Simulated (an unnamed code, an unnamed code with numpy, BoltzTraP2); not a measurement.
# Band extrema and thermoelectric coefficients of K3SeF (invented, antiperovskite type), part 2 of 3

How do electrons and holes move in K3SeF (invented, antiperovskite type)? Find the band edges, their curvature and the transport coefficients against doping.

unnamed code; DFT PBE, scalar-relativistic, plane waves, PAW.

So far, gap on the ground-state mesh (eV): step 2 (a first look on a coarse mesh) 1.70; step 3 (relaxing cell and atoms, smearing width 0.02 eV) 1.90; step 4 (relaxing cell and atoms, k-mesh 6×6×6, smearing width 0.02 eV) 1.90. The relaxed cell has a = 6.175 Å (conventional setting).

## (6) Band mesh and path

A mesh of 8×8×8 points at fixed density shows where the extrema lie and feeds the interpolation.

The input, input.yaml:

```yaml
crystal:
  lattice:
    - [6.1749078393, 0.0, 0.0]
    - [0.0, 6.1749078393, 0.0]
    - [0.0, 0.0, 6.1749078393]
  atoms:
    - { symbol: F, position: [0.0, 0.0, 0.0] }
    - { symbol: Se, position: [0.5, 0.5, 0.5] }
    - { symbol: K, position: [0.5, 0.5, 0.0] }
    - { symbol: K, position: [0.5, 0.0, 0.5] }
    - { symbol: K, position: [0.0, 0.5, 0.5] }
kpoints:
  mp_grid: { grid: [6, 6, 6] }
  band_path:
    path:
      - [[0.0, 0.0, 0.0], [0.0, 0.5, 0.0], [0.5, 0.5, 0.0], [0.0, 0.0, 0.0], [0.5, 0.5, 0.5], [0.0, 0.5, 0.0]]
      - [[0.5, 0.5, 0.5], [0.5, 0.5, 0.0]]
    npoints: 8
hamiltonian:
  xc: pbe
scf:
  occupations: { method: gaussian, width: 0.01 }
  n_extra_bands: 11
output:
  eigenvalues: true
  boltztrap: { nscf_kmesh: [8, 8, 8] }
checkpoint:
  read: start.run
  write: ck
  compress: false
  write_wavefunctions: false
  write_every: 100000
```

Command:

```console
> dft run input.yaml --threads 4 --pin off --max-ram 9216MiB --backend cpu --events-out ev --progress --plain --runs-dir out
```

Numbers of over 12 decimals in the logs are rounded to 6 here.

Output:

```text
Warning: checkpoint.read: basis.xc_grid differs: saved 2, current 1 (points along each axis for each point of the dense box; where the key is left out runs that use forces, runs that use the stress, dielectric runs by a finite field, finite-displacement phonons, runs of phonons.displacement_patterns under a GGA or a meta-GGA, phonons by method: dfpt, dielectric runs by the response, runs on support functions, runs on [...]
[...]
Crystal: 5 atoms, lattice volume = 235.446 Å³
Basis set: ecut = 420 eV, 4625 PW (Γ)
Bands: 36, of which v1, the nominal top of the filled ones, is band 25 counted from 1 (24 counted from 0)
Symmetry: 48 space group operations
[...]
k-points: 20 of 216
[...]
SCF iter   2: F=-10894.505137 eV  HF=-10894.505137 eV  |F-HF|=6.95e-8  |Δ(HF+E_count)|=   2.43e-6  Δρ=6.26e-6  dr2=5.66e-8  ethr=2.00e-10  ⟨swp⟩=4.6  Hψ=2539  notcnv=0
SCF 1 converged in 2 iterations: F = -10894.505137 eV  dr2 = 5.66e-8
[...]
NSCF: frozen V_eff on 50 k-points
[...]
SCF converged after 2 iterations
Free energy (F): -10894.505137 eV
[...]
Internal energy: -10894.505137 eV  (E = F + TS)
E sigma→0 (E₀):  -10894.505137 eV
Fermi energy:    1.474288 eV
[...]
--- Band table (eV; the first three rows and the last of 20) ---
  k-point 0: bands = [... 21 lower, 0.0997, 0.5237, 0.5237, 0.5237, 2.4248, 4.9749, 4.9749, 5.4788, ... 7 higher]
  k-point 1: bands = [... 21 lower, 0.1032, 0.3272, 0.5053, 0.5053, 2.6251, 4.8990, 5.1099, 5.5096, ... 7 higher]
  k-point 2: bands = [... 21 lower, 0.1110, 0.1110, 0.4681, 0.4681, 3.1042, 4.4664, 5.4872, 5.5654, ... 7 higher]
  k-point 19: bands = [... 21 lower, -0.2473, 0.0900, 0.0900, 0.0900, 5.1067, 5.1067, 5.1067, 5.2086, ... 7 higher]
```

It took 2 s on 4 threads of AMD EPYC 9R45, shared host; peak memory 0.64 GiB.

This step gave:

| Item | Value |
| --- | --- |
| free energy | -10894.5051 eV |
| gap on the ground-state mesh | 1.901 eV |
| direct gap on the ground-state mesh | 1.901 eV |

The electronic bands at the labelled points (eV, zero at the Fermi level of the run; v1 is the highest filled band, c1 the lowest empty one):

```
    point     v4     v3     v2     v1    c1    c2    c3    c4
        Γ  -1.38  -0.95  -0.95  -0.95  0.95  3.50  3.50  4.00
  halfway  -1.37  -1.31  -0.99  -0.99  1.37  3.26  3.80  4.06
        X  -1.36  -1.36  -1.02  -1.02  2.15  2.44  4.12  4.12
  halfway  -1.36  -1.34  -1.27  -1.05  2.52  2.60  3.73  4.23
        M  -1.36  -1.33  -1.33  -1.08  2.91  3.32  3.32  3.50
  halfway  -1.36  -1.33  -1.24  -1.02  1.73  3.45  3.48  4.14
        Γ  -1.38  -0.95  -0.95  -0.95  0.95  3.50  3.50  4.00
  halfway  -1.46  -1.30  -1.29  -1.29  2.06  3.58  3.58  3.86
        R  -1.72  -1.38  -1.38  -1.38  3.63  3.63  3.63  3.73
  halfway  -1.40  -1.37  -1.34  -1.28  2.77  2.87  3.75  4.13
        X  -1.36  -1.36  -1.02  -1.02  2.15  2.44  4.12  4.12
jump to R  -1.72  -1.38  -1.38  -1.38  3.63  3.63  3.63  3.73
  halfway  -1.42  -1.37  -1.36  -1.36  3.12  3.44  3.44  3.90
        M  -1.36  -1.33  -1.33  -1.08  2.91  3.32  3.32  3.50
```

The path shows a direct gap of 1.90 eV (valence top at Γ, conduction bottom at Γ).

## (7) Effective masses

Central differences along 13 directions give the curvature at each extremum. Two step lengths are used, which the caption names.

input.yaml, the sections that differ from step 6:

```yaml
kpoints:
  mp_grid: { grid: [6, 6, 6] }
output:
  eigenvalues: true
  eigenstates:
    kpoints:
      - [0.0, 0.0, 0.0]
      - [0.007862137, 0.0, 0.0]
      - [0.0, 0.007862137, 0.0]
      - [0.0, 0.0, 0.007862137]
      - [0.00555937, 0.00555937, 0.0]
      - [0.00555937, -0.00555937, 0.0]
      - [0.00555937, 0.0, 0.00555937]
      - [0.00555937, 0.0, -0.00555937]
      [... 98 more points cut here ...]
# crystal, hamiltonian, scf, checkpoint: as in step 6
```

Output:

```text
[...]
Crystal: 5 atoms, lattice volume = 235.446 Å³
Basis set: ecut = 420 eV, 4625 PW (Γ)
Bands: 36, of which v1, the nominal top of the filled ones, is band 25 counted from 1 (24 counted from 0)
Symmetry: 48 space group operations
[...]
k-points: 20 of 216
[...]
SCF iter   2: F=-10894.505137 eV  HF=-10894.505137 eV  |F-HF|=6.95e-8  |Δ(HF+E_count)|=   2.43e-6  Δρ=6.26e-6  dr2=5.66e-8  ethr=2.00e-10  ⟨swp⟩=4.6  Hψ=2539  notcnv=0
SCF 1 converged in 2 iterations: F = -10894.505137 eV  dr2 = 5.66e-8
[...]
SCF converged after 2 iterations
Free energy (F): -10894.505137 eV
[...]
Internal energy: -10894.505137 eV  (E = F + TS)
E sigma→0 (E₀):  -10894.505137 eV
Fermi energy:    1.474288 eV
[...]
--- Band table (eV; the first three rows and the last of 20) ---
  k-point 0: bands = [... 21 lower, 0.0997, 0.5237, 0.5237, 0.5237, 2.4248, 4.9749, 4.9749, 5.4788, ... 7 higher]
  k-point 1: bands = [... 21 lower, 0.1032, 0.3272, 0.5053, 0.5053, 2.6251, 4.8990, 5.1099, 5.5096, ... 7 higher]
  k-point 2: bands = [... 21 lower, 0.1110, 0.1110, 0.4681, 0.4681, 3.1042, 4.4664, 5.4872, 5.5654, ... 7 higher]
  k-point 19: bands = [... 21 lower, -0.2473, 0.0900, 0.0900, 0.0900, 5.1067, 5.1067, 5.1067, 5.2086, ... 7 higher]
```

It took 3.1 s on 4 threads; peak memory 0.8 GiB; 12 s of CPU time.

This step gave:

```
gap                             : 1.901 eV
least direct gap at the extrema : 1.901 eV
```

Principal masses from central differences at 0.008 and 0.03 1/Å; none where several bands meet, where no mass tensor could be fitted or where the gap at the point is too small for a parabola. Band extrema:

```csv
band,point,k1,k2,k3,valleys in the zone,degeneracy,E - E_VBM (eV),direct gap there (eV),m1 (m_e),m2 (m_e),m3 (m_e),DOS mass of one valley (m_e),conductivity mass (m_e),non-parabolicity (1/eV)
conduction,Γ,0,0,0,1,1,1.901,1.901,0.498,0.498,0.498,0.498,0.498,-
valence,Γ,0,0,0,1,3,0,1.901,-,-,-,-,-,-
```

Cartesian directions of the cell. Directional masses, by row:

```csv
band,point,branch from the edge,offset from the edge (eV),m along 100 (m_e),m along 010 (m_e),m along 001 (m_e),m along 110 (m_e),m along 101 (m_e),m along 011 (m_e),m along 111 (m_e)
conduction,Γ,1,0,0.498,0.498,0.498,0.498,0.498,0.498,0.498
valence,Γ,1,0,5.46,5.46,5.46,5.45,5.45,5.45,1.46
valence,Γ,2,0,5.46,5.46,5.46,1.07,1.07,1.07,1.46
valence,Γ,3,0,0.471,0.471,0.471,0.732,0.732,0.732,0.897
```

Band alignment, in eV, zero at the valence-band maximum:

```csv
,energy (eV)
conduction Γ,1.90
valence Γ,0.00
valence Γ,0.00
valence Γ,0.00
```

The refined gap is 1.901 eV, within a few meV of the value on the ground-state mesh. The valence top is threefold here, which spin–orbit coupling would split.

## (8) Transport from the interpolated bands

The bands are interpolated by star functions and summed on a fine mesh. With rigid bands and one relaxation time τ, the Seebeck coefficient is free of τ and the conductivities scale with it.

This step: DFT PBE, scalar-relativistic, plane waves, PAW (unnamed code with numpy post-processing).

Numbers from this step:

| Property | Result |
| --- | --- |
| hole density-of-states mass at 300 K | 6.29 m_e, all valleys |
| electron density-of-states mass at 300 K | 0.556 m_e, all valleys; rough where light |
| gap used | 1.901 eV |

Rigid bands, constant relaxation time; rows that the mesh does not resolve are left out; x, y and z agree. Transport, by row, the first 40 of 48 rows:

```
T (K)  doping (cm^-3, + holes)  mu - E_VBM (eV)  S x (uV/K)  sigma/tau x (1/(Ω m s))  kappa_e/tau x (W/(m K s))  S² sigma/tau x (W/(m K² s))  R_H, B along z (cm³/C)  Lorenz number (1e-8 V²/K²)  conductivity mass (m_e)  minority/majority carriers  mean S with tau ~ 1/DOS (uV/K)
  300                 -1.00e21            2.499       -18.8                  3.86e19                    2.82e14                      1.37e10                -0.00614                        2.44                    0.731                    4.10e-43                            -9.1
  300                 -3.00e20            2.196       -33.2                  1.44e19                    1.02e14                      1.59e10                 -0.0208                        2.38                    0.589                    1.70e-37                           -14.9
  300                 -1.00e20            2.042       -70.3                  5.23e18                    3.48e13                      2.58e10                 -0.0624                        2.22                    0.538                    2.00e-34                           -47.3
  300                 -3.00e19            1.955      -140.3                  1.58e18                    9.54e12                      3.11e10                  -0.208                        2.01                    0.535                    1.90e-32                            -109
  300                 -1.00e19            1.909      -223.2                  5.24e17                    2.98e12                      2.61e10                  -0.623                        1.89                    0.537                    3.40e-31                            -187
  300                 -3.00e18            1.872      -322.7                  1.57e17                    8.65e11                      1.63e10                   -2.08                        1.84                    0.539                    4.80e-30                          -283.9
  300                 -1.00e18            1.841      -416.2                  5.22e16                    2.85e11                       9.04e9                   -6.23                        1.82                     0.54                    4.60e-29                          -376.4
  300                 -1.00e17            1.781      -614.1                  5.22e15                    2.84e10                       1.97e9                   -62.3                        1.81                     0.54                    4.70e-27                          -573.9
  300                  1.00e17           0.2141       939.1                  1.54e15                     8.16e9                       1.36e9                    21.7                        1.76                     1.82                    4.80e-27                           870.1
  300                  1.00e18           0.1546       740.7                  1.54e16                    8.16e10                       8.48e9                    2.17                        1.76                     1.82                    4.80e-29                           671.7
  300                  3.00e18           0.1261       646.1                  4.64e16                    2.45e11                      1.94e10                   0.722                        1.76                     1.82                    5.30e-30                           577.1
  300                  1.00e19           0.0949       542.5                  1.55e17                    8.15e11                      4.55e10                   0.215                        1.76                     1.82                    4.70e-31                           473.6
  300                  3.00e19            0.066       448.2                  4.64e17                    2.45e12                      9.32e10                  0.0707                        1.76                     1.82                    5.20e-32                           379.7
  300                  1.00e20           0.0334         346                  1.55e18                    8.13e12                      1.85e11                  0.0201                        1.75                     1.82                    4.40e-33                           278.5
  300                  3.00e20           0.0011       255.5                  4.63e18                    2.41e13                      3.02e11                 0.00572                        1.74                     1.83                    4.20e-34                           191.7
  300                  1.00e21          -0.0419       163.4                  1.50e19                    7.63e13                      4.00e11                 0.00105                         1.7                     1.88                    2.40e-35                           117.3
  600                 -1.00e21            2.494       -37.7                  3.85e19                    5.61e14                      5.47e10                -0.00617                        2.43                    0.731                    1.40e-21                           -16.2
  600                 -3.00e20            2.188       -66.9                  1.41e19                    1.89e14                      6.29e10                 -0.0208                        2.25                    0.601                    1.80e-18                           -33.8
  600                 -1.00e20            2.027      -125.8                  5.09e18                    6.13e13                      8.07e10                 -0.0625                        2.01                    0.553                    1.20e-16                           -89.6
  600                 -3.00e19            1.922      -214.5                  1.56e18                    1.74e13                      7.16e10                  -0.208                        1.86                    0.544                    3.00e-15                          -174.9
  600                 -1.00e19            1.853      -304.6                  5.20e17                    5.63e12                      4.82e10                  -0.624                        1.81                    0.542                    3.40e-14                          -263.2
  600                 -3.00e18            1.786      -406.7                  1.56e17                    1.67e12                      2.58e10                   -2.08                        1.79                    0.542                    4.20e-13                          -364.6
  600                 -1.00e18            1.728      -500.9                  5.20e16                    5.56e11                      1.31e10                   -6.24                        1.78                    0.542                    3.80e-12                          -458.6
  600                 -1.00e17            1.608      -699.2                  5.20e15                    5.55e10                       2.54e9                   -62.4                        1.78                    0.542                    3.90e-10                          -656.7
  600                  1.00e17           0.4881        1005                  1.33e15                     8.45e9                       1.35e9                    12.5                        1.06                     2.12                    3.90e-10                           978.2
  600                  1.00e18            0.369       806.9                  1.33e16                    8.45e10                       8.66e9                    1.24                        1.06                     2.12                    3.90e-12                           779.8
  600                  3.00e18           0.3122       712.2                  3.99e16                    2.54e11                      2.03e10                   0.415                        1.06                     2.12                    4.30e-13                           685.1
  600                  1.00e19           0.2498       608.5                  1.33e17                    8.45e11                      4.93e10                   0.124                        1.06                     2.12                    3.90e-14                           581.5
  600                  3.00e19           0.1928       513.9                  3.99e17                    2.53e12                      1.05e11                  0.0412                        1.06                     2.12                    4.30e-15                           487.1
  600                  1.00e20           0.1296       410.2                  1.32e18                    8.42e12                      2.23e11                  0.0121                        1.06                     2.13                    3.80e-16                           384.5
  600                  3.00e20           0.0703       315.8                  3.94e18                    2.50e13                      3.93e11                 0.00386                        1.06                     2.14                    4.00e-17                           292.8
  600                  1.00e21         -8.00e-4       212.4                  1.28e19                    8.13e13                      5.75e11                 0.00102                        1.06                     2.21                    3.00e-18                           198.5
  900                 -1.00e21            2.486       -56.2                  3.85e19                    8.26e14                      1.22e11                -0.00621                        2.39                    0.732                    2.80e-14                           -24.9
  900                 -3.00e20            2.172       -98.5                  1.37e19                    2.65e14                      1.33e11                 -0.0209                        2.15                    0.618                    5.40e-12                           -55.2
  900                 -1.00e20                2      -168.1                  4.91e18                    8.55e13                      1.39e11                 -0.0627                        1.93                    0.573                    1.50e-10                          -123.6
  900                 -3.00e19            1.872      -262.5                  1.51e18                    2.47e13                      1.04e11                  -0.209                        1.82                    0.561                     2.60e-9                          -216.7
  900                 -1.00e19            1.777      -354.4                  5.05e17                    8.13e12                      6.34e10                  -0.626                        1.79                    0.558                     2.60e-8                            -308
  900                 -3.00e18             1.68      -457.2                  1.52e17                    2.43e12                      3.17e10                   -2.09                        1.78                    0.557                     3.10e-7                          -410.6
  900                 -1.00e18            1.594      -551.6                  5.06e16                    8.08e11                      1.54e10                   -6.26                        1.77                    0.557                     2.80e-6                          -504.9
  900                 -1.00e17            1.415      -749.7                  5.06e15                    8.25e10                       2.85e9                   -62.6                        1.81                    0.557                     2.80e-4                          -703.1
```

Mean of the diagonal. The Seebeck coefficient by p-type doping:

```
p-type doping (cm^-3)  300 K (μV/K)  600 K (μV/K)  900 K (μV/K)
               1.0e17           939          1005          1026
               1.0e18           741           807           831
               3.0e18           646           712           736
               1.0e19           542           608           633
               3.0e19           448           514           538
               1.0e20           346           410           434
               3.0e20           256           316           339
               1.0e21           163           212           234
```

The density of states has structure finer than the step of the table below, so its rows give means over 0.2 eV, whole bins alone (the curve runs from -1.5 to 3.4 eV). Peaks (eV: height): -0.42: 84.9.

Table of density of states by energy, zero at the valence-band maximum; means over each step:

```csv
energy (eV),density of states (states/eV/cell)
-1.0,0
-0.8,6.75
-0.6,9.13
-0.4,31.4
-0.2,9.38
0.0,3.38
0.2,0
0.4,0
0.6,0
0.8,0
1.0,0
1.2,0
1.4,0
1.6,0
1.8,8.0e-4
2.0,0.189
2.2,0.383
2.4,0.605
2.6,0.820
2.8,0.975
3.0,1.14
3.2,1.27
```

Settings: bands on 8×8×8 points, 274 star functions (5 a point), sums on 55×55×55; no shift of the gap.

The thermal density-of-states mass of electrons, 0.56 mₑ, agrees with 0.50 mₑ from the curvature and the valley count.

(Continued in part 3 of 3.)

[Launcher and loader lines and one remark on files are left out of these logs.]

[Logs are printed without paths, hosts, clocks, repeated set-up lines and the standing remarks that a program may print on its own settings, such as how far it seeks lower states.]

[Hosts, paths, dates, database ids (printed as entryN), source tags and the programs' standing remarks are cut or masked in the printed files.]
